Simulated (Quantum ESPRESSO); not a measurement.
# The (110) face of zinc-blende SiC (30-atom slab): surface electronic structure, part 2 of 5

Wanted: the bands by layer, the work function or ionisation potential, and valence spectra of the (110) face of zinc-blende SiC (30-atom slab).

Quantum ESPRESSO 7.5; DFT, PBEsol, plane waves, ultrasoft GBRV pseudopotentials, scalar-relativistic.

So far: The structure; Relaxing the atoms.

**3. Self-consistent run**

The self-consistent run comes first.

File scf.in:

```
&control
  calculation = 'scf'
  prefix = 'pes'
  outdir = './tmp'
  pseudo_dir = './pp'
  tprnfor = .true.
/
&system
  ibrav = 0
  nat = 30
  ntyp = 2
  ecutwfc = 40.0
  ecutrho = 200.0
  occupations = 'smearing'
  nbnd = 82
  smearing = 'fd'
  degauss = 0.00147
/
&electrons
  conv_thr = 1.8e-07
  mixing_beta = 0.3
  electron_maxstep = 120
  mixing_mode = 'local-TF'
/
ATOMIC_SPECIES
C 12.0110 c_pbesol_v1.2.uspp.F.UPF
Si 28.0850 si_pbesol_v1.uspp.F.UPF
CELL_PARAMETERS angstrom
 3.082985360 0.000000000 0.000000000
 0.000000000 4.360001050 0.000000000
 0.000000000 0.000000000 35.880896550
ATOMIC_POSITIONS crystal
C 0.500000000 0.236332440 0.801216770
Si 0.000000000 0.041088040 0.794420190
Si 0.500000000 0.491801810 0.759810630
C 0.000000000 0.737605310 0.758691860
Si 0.000000000 -0.001997990 0.714593660
C 0.500000000 0.248790770 0.715014390
Si 0.500000000 0.498289100 0.671998670
C 0.000000000 0.748104130 0.671730400
Si 0.000000000 0.000299960 0.628815760
C 0.500000000 0.249904110 0.628861960
Si 0.500000000 0.500000000 0.585922750
C 0.000000000 0.750000000 0.585922750
Si 0.000000000 0.000000000 0.542961380
C 0.500000000 0.250000000 0.542961380
Si 0.500000000 0.500000000 0.500000000
C 0.000000000 0.750000000 0.500000000
Si 0.000000000 0.000000000 0.457038620
C 0.500000000 0.250000000 0.457038620
Si 0.500000000 0.500000000 0.414077250
C 0.000000000 0.750000000 0.414077250
Si 0.000000000 0.000299960 0.371184240
C 0.500000000 0.249904110 0.371138040
Si 0.500000000 0.498289100 0.328001330
C 0.000000000 0.748104130 0.328269600
Si 0.000000000 -0.001997990 0.285406340
C 0.500000000 0.248790770 0.284985610
Si 0.500000000 0.491801810 0.240189370
C 0.000000000 0.737605310 0.241308140
Si 0.000000000 0.041088040 0.205579810
C 0.500000000 0.236332440 0.198783230
K_POINTS automatic
8 6 1 0 0 0
```

Command:

```
$ OMP_NUM_THREADS=1 mpirun -n 4 pw.x -nk 4 -in scf.in > scf.out
```

Log:

```text
[banner, memory and clock lines left out]
Program PWSCF v.7.5 starts

          URL

     Message from routine setup:
     using ibrav=0 with symmetry is DISCOURAGED, use correct ibrav instead

     G-vector sticks info

     bravais-lattice index     =            0
     lattice parameter (alat)  =       5.8260  a.u.
     unit-cell volume          =    3254.7523 (a.u.)^3
     number of atoms/cell      =           30
     number of atomic types    =            2
     number of electrons       =       120.00
     number of Kohn-Sham states=           82
     kinetic-energy cutoff     =      40.0000  Ry
     charge density cutoff     =     200.0000  Ry
     scf convergence threshold =      1.8E-07
     mixing beta               =       0.3000
     number of iterations used =            8  local-TF  mixing
     Exchange-correlation= SLA  PW   PSX  PSC
                           (   1   4  10   8   0   0   0)

     celldm(1)=   5.825998  celldm(2)=   0.000000  celldm(3)=   0.000000
     celldm(4)=   0.000000  celldm(5)=   0.000000  celldm(6)=   0.000000

     crystal axes: (cart. coord. in units of alat)
               a(1) = (   1.000000   0.000000   0.000000 )
               a(2) = (   0.000000   1.414214   0.000000 )
               a(3) = (   0.000000   0.000000  11.638361 )

     reciprocal axes: (cart. coord. in units 2 pi/alat)
               b(1) = (  1.000000  0.000000  0.000000 )
               b(2) = (  0.000000  0.707107  0.000000 )
               b(3) = (  0.000000  0.000000  0.085923 )

     PseudoPot. # 1 for C  read from file:
     ./pp/c_pbesol_v1.2.uspp.F.UPF
     Pseudo is Ultrasoft + core correction, Zval =  4.0
     Generated by new atomic code, or converted to UPF format
     Using radial grid of  721 points,  4 beta functions with:
                l(1) =   0
                l(2) =   0
                l(3) =   1
                l(4) =   1
     Q(r) pseudized with  8 coefficients,  rinner =    1.100   1.100   1.100

     PseudoPot. # 2 for Si read from file:
     ./pp/si_pbesol_v1.uspp.F.UPF
     Pseudo is Ultrasoft + core correction, Zval =  4.0
     Generated by new atomic code, or converted to UPF format
     Using radial grid of  899 points,  6 beta functions with:
                l(1) =   0
                l(2) =   0
                l(3) =   1
                l(4) =   1
                l(5) =   2
                l(6) =   2
     Q(r) pseudized with  8 coefficients,  rinner =    0.900   0.900   0.900
                                                       0.900   0.900

     atomic species   valence    mass     pseudopotential
     C                 4.00    12.01100     C ( 1.00)
     Si                4.00    28.08500     Si( 1.00)

      4 Sym. Ops. (no inversion) found

   Cartesian axes

     site n.     atom                  positions (alat units)
         1        C      tau(   1) = (   0.5000000   0.3342246   9.3248500  )
         2        Si     tau(   2) = (   0.0000000   0.0581073   9.2457489  )
         3        Si     tau(   3) = (   0.5000000   0.6955130   8.8429504  )
         4        C      tau(   4) = (   0.0000000   1.0431318   8.8299297  )
         5        Si     tau(   5) = (   0.0000000  -0.0028256   8.3166990  )
         6        C      tau(   6) = (   0.5000000   0.3518434   8.3215956  )
         7        Si     tau(   7) = (   0.5000000   0.7046874   7.8209631  )
         8        C      tau(   8) = (   0.0000000   1.0579793   7.8178409  )
         9        Si     tau(   9) = (   0.0000000   0.0004242   7.3183848  )
        10        C      tau(  10) = (   0.5000000   0.3534179   7.3189225  )
        11        Si     tau(  11) = (   0.5000000   0.7071070   6.8191805  )
        12        C      tau(  12) = (   0.0000000   1.0606605   6.8191805  )
        13        Si     tau(  13) = (   0.0000000   0.0000000   6.3191805  )
        14        C      tau(  14) = (   0.5000000   0.3535535   6.3191805  )
        15        Si     tau(  15) = (   0.5000000   0.7071070   5.8191805  )
        16        C      tau(  16) = (   0.0000000   1.0606605   5.8191805  )
        17        Si     tau(  17) = (   0.0000000   0.0000000   5.3191804  )
        18        C      tau(  18) = (   0.5000000   0.3535535   5.3191804  )
        19        Si     tau(  19) = (   0.5000000   0.7071070   4.8191805  )
        20        C      tau(  20) = (   0.0000000   1.0606605   4.8191805  )
        21        Si     tau(  21) = (   0.0000000   0.0004242   4.3199762  )
        22        C      tau(  22) = (   0.5000000   0.3534179   4.3194385  )
        23        Si     tau(  23) = (   0.5000000   0.7046874   3.8173979  )
        24        C      tau(  24) = (   0.0000000   1.0579793   3.8205201  )
        25        Si     tau(  25) = (   0.0000000  -0.0028256   3.3216620  )
        26        C      tau(  26) = (   0.5000000   0.3518434   3.3167654  )
        27        Si     tau(  27) = (   0.5000000   0.6955130   2.7954106  )
        28        C      tau(  28) = (   0.0000000   1.0431318   2.8084312  )
        29        Si     tau(  29) = (   0.0000000   0.0581073   2.3926120  )
        30        C      tau(  30) = (   0.5000000   0.3342246   2.3135110  )

     number of k points=    20  Fermi-Dirac smearing, width (Ry)=  0.0015
                       cart. coord. in units 2pi/alat
        k(    1) = (   0.0000000   0.0000000   0.0000000), wk =   0.0416667
        k(    2) = (   0.0000000   0.1178511   0.0000000), wk =   0.0833333
        k(    3) = (   0.0000000   0.2357022   0.0000000), wk =   0.0833333
        k(    4) = (   0.0000000  -0.3535533   0.0000000), wk =   0.0416667
        k(    5) = (   0.1250000   0.0000000   0.0000000), wk =   0.0833333
        k(    6) = (   0.1250000   0.1178511   0.0000000), wk =   0.1666667
        k(    7) = (   0.1250000   0.2357022   0.0000000), wk =   0.1666667
        k(    8) = (   0.1250000  -0.3535533   0.0000000), wk =   0.0833333
        k(    9) = (   0.2500000   0.0000000   0.0000000), wk =   0.0833333
        k(   10) = (   0.2500000   0.1178511   0.0000000), wk =   0.1666667
        k(   11) = (   0.2500000   0.2357022   0.0000000), wk =   0.1666667
        k(   12) = (   0.2500000  -0.3535533   0.0000000), wk =   0.0833333
        k(   13) = (   0.3750000   0.0000000   0.0000000), wk =   0.0833333
        k(   14) = (   0.3750000   0.1178511   0.0000000), wk =   0.1666667
        k(   15) = (   0.3750000   0.2357022   0.0000000), wk =   0.1666667
        k(   16) = (   0.3750000  -0.3535533   0.0000000), wk =   0.0833333
        k(   17) = (  -0.5000000   0.0000000   0.0000000), wk =   0.0416667
[...]
total energy              =    -315.71684704 Ry
     estimated scf accuracy    <       0.00000509 Ry

     iteration # 21     ecut=    40.00 Ry     beta= 0.30
     Davidson diagonalization with overlap
     ethr =  4.24E-09,  avg # of iterations =  2.0

     negative rho (up, down):  1.306E-03 0.000E+00

     total energy              =    -315.71684632 Ry
     estimated scf accuracy    <       0.00000285 Ry

     iteration # 22     ecut=    40.00 Ry     beta= 0.30
     Davidson diagonalization with overlap
     ethr =  2.37E-09,  avg # of iterations =  2.0

     negative rho (up, down):  1.256E-03 0.000E+00

     total energy              =    -315.71684668 Ry
     estimated scf accuracy    <       0.00000154 Ry

     iteration # 23     ecut=    40.00 Ry     beta= 0.30
     Davidson diagonalization with overlap
     ethr =  1.28E-09,  avg # of iterations =  1.0

     negative rho (up, down):  1.334E-03 0.000E+00

     total energy              =    -315.71684654 Ry
     estimated scf accuracy    <       0.00000048 Ry

     iteration # 24     ecut=    40.00 Ry     beta= 0.30
     Davidson diagonalization with overlap
     ethr =  3.98E-10,  avg # of iterations =  2.0

     negative rho (up, down):  1.301E-03 0.000E+00

     End of self-consistent calculation

          k = 0.0000 0.0000 0.0000 ( 13923 PWs)   bands (ev):

   -11.4929 -11.3337 -11.0870 -10.7548 -10.3147  -9.7597  -9.1016  -8.3796
    -7.6771  -7.0806  -6.6596  -6.4667  -6.4540  -6.3856  -6.3654  -3.9225
    -3.7935  -3.6111  -3.4069  -3.1910  -2.9035  -2.4501  -1.8318  -1.7517
    -1.6459  -1.3242  -1.1027  -0.9889  -0.6620  -0.3277  -0.1268   0.1505
     0.3956   0.6868   0.7870   0.7968   0.8236   0.9411   1.1518   1.1688
     1.4422   1.6390   1.8063   1.9436   2.2107   2.4078   2.6072   2.7852
     2.9481   3.0808   3.2313   3.4703   3.5195   3.5984   3.6574   3.7760
     3.8316   3.8549   4.0467   4.0546   5.3365   5.7646   6.2105   6.6962
     7.2482   7.3747   7.3747   7.8972   8.2978   8.6167   8.9111   9.2817
     9.3975   9.8446   9.9428  10.1569  10.2188  10.4681  10.6659  10.6972
    10.8083  10.8963

          k = 0.0000 0.1179 0.0000 ( 13845 PWs)   bands (ev):

   -11.3117 -11.1537 -10.9091 -10.5804 -10.1460  -9.6009  -8.9609  -8.2756
    -7.6502  -7.3556  -7.2539  -7.2033  -7.1218  -7.0107  -7.0032  -3.7014
    -3.6684  -3.3073  -3.2764  -2.9741  -2.9134  -2.9022  -2.6738  -1.9446
    -1.1398  -0.7514  -0.7235  -0.5435  -0.2920  -0.0787   0.1429   0.2773
     0.6864   0.8334   0.9149   0.9292   0.9690   1.0763   1.2781   1.5252
     1.5561   1.6687   1.9014   2.1963   2.2767   2.3983   2.6307   2.9170
[...]
10.5410  10.5574

          k = 0.0000 0.2357 0.0000 ( 13856 PWs)   bands (ev):

[...]
10.6573  10.7656

          k = 0.0000-0.3536 0.0000 ( 13908 PWs)   bands (ev):

[...]
10.7561  10.8505

          k = 0.1250 0.0000 0.0000 ( 13863 PWs)   bands (ev):

[...]
10.4308  10.5652

          k = 0.1250 0.1179 0.0000 ( 13858 PWs)   bands (ev):

[...]
10.6224  10.7028

          k = 0.1250 0.2357 0.0000 ( 13871 PWs)   bands (ev):

[...]
10.9077  11.0042

          k = 0.1250-0.3536 0.0000 ( 13906 PWs)   bands (ev):

[...]
10.9711  10.9902

          k = 0.2500 0.0000 0.0000 ( 13906 PWs)   bands (ev):

[...]
10.3564  10.5151

          k = 0.2500 0.1179 0.0000 ( 13916 PWs)   bands (ev):

[...]
10.7325  10.8812

          k = 0.2500 0.2357 0.0000 ( 13899 PWs)   bands (ev):

[...]
11.4559  11.4671

          k = 0.2500-0.3536 0.0000 ( 13930 PWs)   bands (ev):

[...]
11.2820  11.2967

          k = 0.3750 0.0000 0.0000 ( 13990 PWs)   bands (ev):

[...]
9.9943  10.0293

          k = 0.3750 0.1179 0.0000 ( 13959 PWs)   bands (ev):

[...]
10.1567  10.6134

          k = 0.3750 0.2357 0.0000 ( 13915 PWs)   bands (ev):

[...]
11.1709  11.2875

          k = 0.3750-0.3536 0.0000 ( 13886 PWs)   bands (ev):

[...]
10.9852  11.2324

          k =-0.5000 0.0000 0.0000 ( 13980 PWs)   bands (ev):

[...]
9.8023   9.9930

          k =-0.5000 0.1179 0.0000 ( 13976 PWs)   bands (ev):

[...]
10.0400  10.2356

          k =-0.5000 0.2357 0.0000 ( 13912 PWs)   bands (ev):

[...]
11.0882  11.1144

          k =-0.5000-0.3536 0.0000 ( 13884 PWs)   bands (ev):

[...]
-4.6869  -4.6637  -4.5034  -4.4819  -4.2168  -4.2131  -3.9001  -3.8266
    -3.5611  -3.4124  -3.2721  -3.1610  -3.0936  -3.0875  -1.2295  -1.2047
    -1.1620  -1.0769  -0.6472  -0.5233  -0.5044  -0.4684   0.1163   0.1349
     0.1695   0.3215   0.8062   0.9201   0.9365   1.1207   1.4526   1.6770
     1.7532   1.8108   2.0220   2.3216   2.3792   2.3992   2.5161   2.6534
     2.7021   2.7497   4.3692   4.3811   6.0599   6.0675   8.7288   8.7461
     8.9380   8.9452   8.9559   8.9985   9.0908   9.2730   9.3019   9.3622
     9.4810   9.7185   9.8828  10.4746  10.4882  10.5977  10.6927  10.7115
    10.7899  10.8528

     the Fermi energy is     4.5245 ev

!    total energy              =    -315.71684660 Ry
     estimated scf accuracy    <       0.00000011 Ry
     smearing contrib. (-TS)   =      -0.00000146 Ry
     internal energy E=F+TS    =    -315.71684513 Ry

     The total energy is F=E-TS. E is the sum of the following terms:
     one-electron contribution =   -5338.61321105 Ry
     hartree contribution      =    2721.66580871 Ry
     xc contribution           =    -120.30267722 Ry
     ewald contribution        =    2421.53323442 Ry

     convergence has been achieved in  24 iterations

     negative rho (up, down):  1.301E-03 0.000E+00

     Forces acting on atoms (cartesian axes, Ry/au):

     atom    1 type  1   force =     0.00000000    0.00227460   -0.00230213
     atom    2 type  2   force =     0.00000000    0.00079144   -0.00252395
     atom    3 type  2   force =     0.00000000    0.00421759   -0.00318368
     atom    4 type  1   force =     0.00000000   -0.00149139   -0.00621091
     atom    5 type  2   force =    -0.00000000   -0.00034089    0.00452627
     atom    6 type  1   force =     0.00000000    0.00029018    0.00296075
     atom    7 type  2   force =     0.00000000   -0.00285502    0.00123266
     atom    8 type  1   force =     0.00000000   -0.00101351    0.00344364
     atom    9 type  2   force =    -0.00000000   -0.00077303    0.00123820
     atom   10 type  1   force =     0.00000000   -0.00049671   -0.00027716
     atom   11 type  2   force =     0.00000000   -0.00029882    0.00012080
     atom   12 type  1   force =     0.00000000   -0.00057276   -0.00007149
     atom   13 type  2   force =     0.00000000    0.00035253   -0.00021662
     atom   14 type  1   force =     0.00000000    0.00008278   -0.00014449
     atom   15 type  2   force =     0.00000000   -0.00025424    0.00000000
     atom   16 type  1   force =     0.00000000   -0.00007974    0.00000000
[...]
atom   23 type  2   force =     0.00000000   -0.00285502   -0.00123266
     atom   24 type  1   force =     0.00000000   -0.00101351   -0.00344364
     atom   25 type  2   force =     0.00000000   -0.00034089   -0.00452627
     atom   26 type  1   force =    -0.00000000    0.00029018   -0.00296075
     atom   27 type  2   force =    -0.00000000    0.00421759    0.00318368
     atom   28 type  1   force =     0.00000000   -0.00149139    0.00621091
     atom   29 type  2   force =     0.00000000    0.00079144    0.00252395
     atom   30 type  1   force =     0.00000000    0.00227460    0.00230213

     Total force =     0.016812     Total SCF correction =     0.000673

     XML data file, charge density, pseudopotentials, collected wavefunctions

                                        0.00s GPU  (     812 calls)
```

Run time: 8 min. Hardware: 4 MPI ranks of Arm Neoverse V1, shared host; 32 min of CPU time.

This step gave:

```
free energy       : -4295.5465 eV
Fermi energy      : 4.525 eV
gap on the k-mesh : 0.2775 eV
```

**4. Planar potential and vacuum level**

pp.x writes the bare plus Hartree potential and average.x takes its planar mean, whose flat part in the vacuum is the vacuum level.

File pp.in:

```
&inputpp
  prefix = 'pes'
  outdir = './tmp'
  filplot = 'v.dat'
  plot_num = 11
/
```

File average.in:

```
1
v.dat
1.0
400
3
3.779
```

Command:

```
$ OMP_NUM_THREADS=1 pp.x -in pp.in > pp.out
$ OMP_NUM_THREADS=1 average.x < average.in > average.out
```

Log:

```text
[banner, memory and clock lines left out]
Program POST-PROC v.7.5 starts

          URL

     ./tmp/pes.save/

     IMPORTANT: XC functional enforced from input :
     Exchange-correlation= PBESOL
                           (   1   4  10   8   0   0   0)
     Any further DFT definition will be discarded
     Please, verify this is what you really want

     G-vector sticks info

     negative rho (up, down):  1.301E-03 0.000E+00

     Calling punch_plot, plot_num =  11
     Writing data to file  v.dat
     Message from routine chdens:
     namelist plot not found or invalid, exiting
```

It took 2.5 s on 1 MPI rank.

This step gave:

* ionisation potential, upper face: 5.561 eV
* upper vacuum level less the lowest empty level (Kohn–Sham affinity): 5.284 eV
* ionisation potential, lower face: 5.561 eV

The planar mean, electrostatic potential oscillates, so the rows of the table below give means over windows of 1.52 Å about each position, cut where the curve ends. Its maxima inside the range that stand out by 2 % of the span (Å: eV): 7.9: -6.42, 9.4: -2.71, 11.0: -3.51, 12.6: -3.36, 14.1: -3.44, 15.6: -3.43, 17.1: -3.46, 18.7: -3.46, 20.3: -3.43, 21.8: -3.44, 23.3: -3.36, 24.8: -3.51, 26.5: -2.71, 28.0: -6.42. Its first 14 minima: 7.3: -11.3, 8.6: -12.8, 10.2: -12.4, 11.8: -12.5, 13.3: -12.4, 14.9: -12.5, 16.4: -12.5, 17.9: -12.5, 19.5: -12.5, 21.0: -12.5, 22.6: -12.4, 24.1: -12.5, 25.7: -12.4, 27.3: -12.8.

From the valence-band maximum. Table of planar mean, electrostatic potential by z; means over each step:

| z (Å) | planar mean, electrostatic potential (eV) |
| --- | --- |
| 0.76 | 5.56 |
| 2.28 | 5.56 |
| 3.80 | 5.56 |
| 5.32 | 5.26 |
| 6.84 | -4.42 |
| 8.36 | -9.20 |
| 9.88 | -7.51 |
| 11.40 | -7.91 |
| 12.92 | -7.85 |
| 14.44 | -7.89 |
| 15.96 | -7.88 |
| 17.48 | -7.87 |
| 19.00 | -7.87 |
| 20.52 | -7.86 |
| 22.04 | -7.86 |
| 23.56 | -7.82 |
| 25.08 | -7.84 |
| 26.60 | -7.36 |
| 28.12 | -9.10 |
| 29.64 | 1.58 |
| 31.16 | 5.51 |
| 32.68 | 5.56 |
| 34.20 | 5.56 |
| 35.72 | 5.56 |

[end of part 2 of 5]

[Logs are printed without paths, hosts, clocks, repeated set-up lines and the standing remarks that a program may print on its own settings, such as how far it seeks lower states.]

[Hosts, paths, dates, database ids (printed as entryN), source tags and the programs' standing remarks are cut or masked in the printed files.]

[Maps of the electrostatic potential energy from the unnamed code leave out the sawtooth potential of an applied field or a dipole correction, so their vacuum need not be flat; work functions include it.]
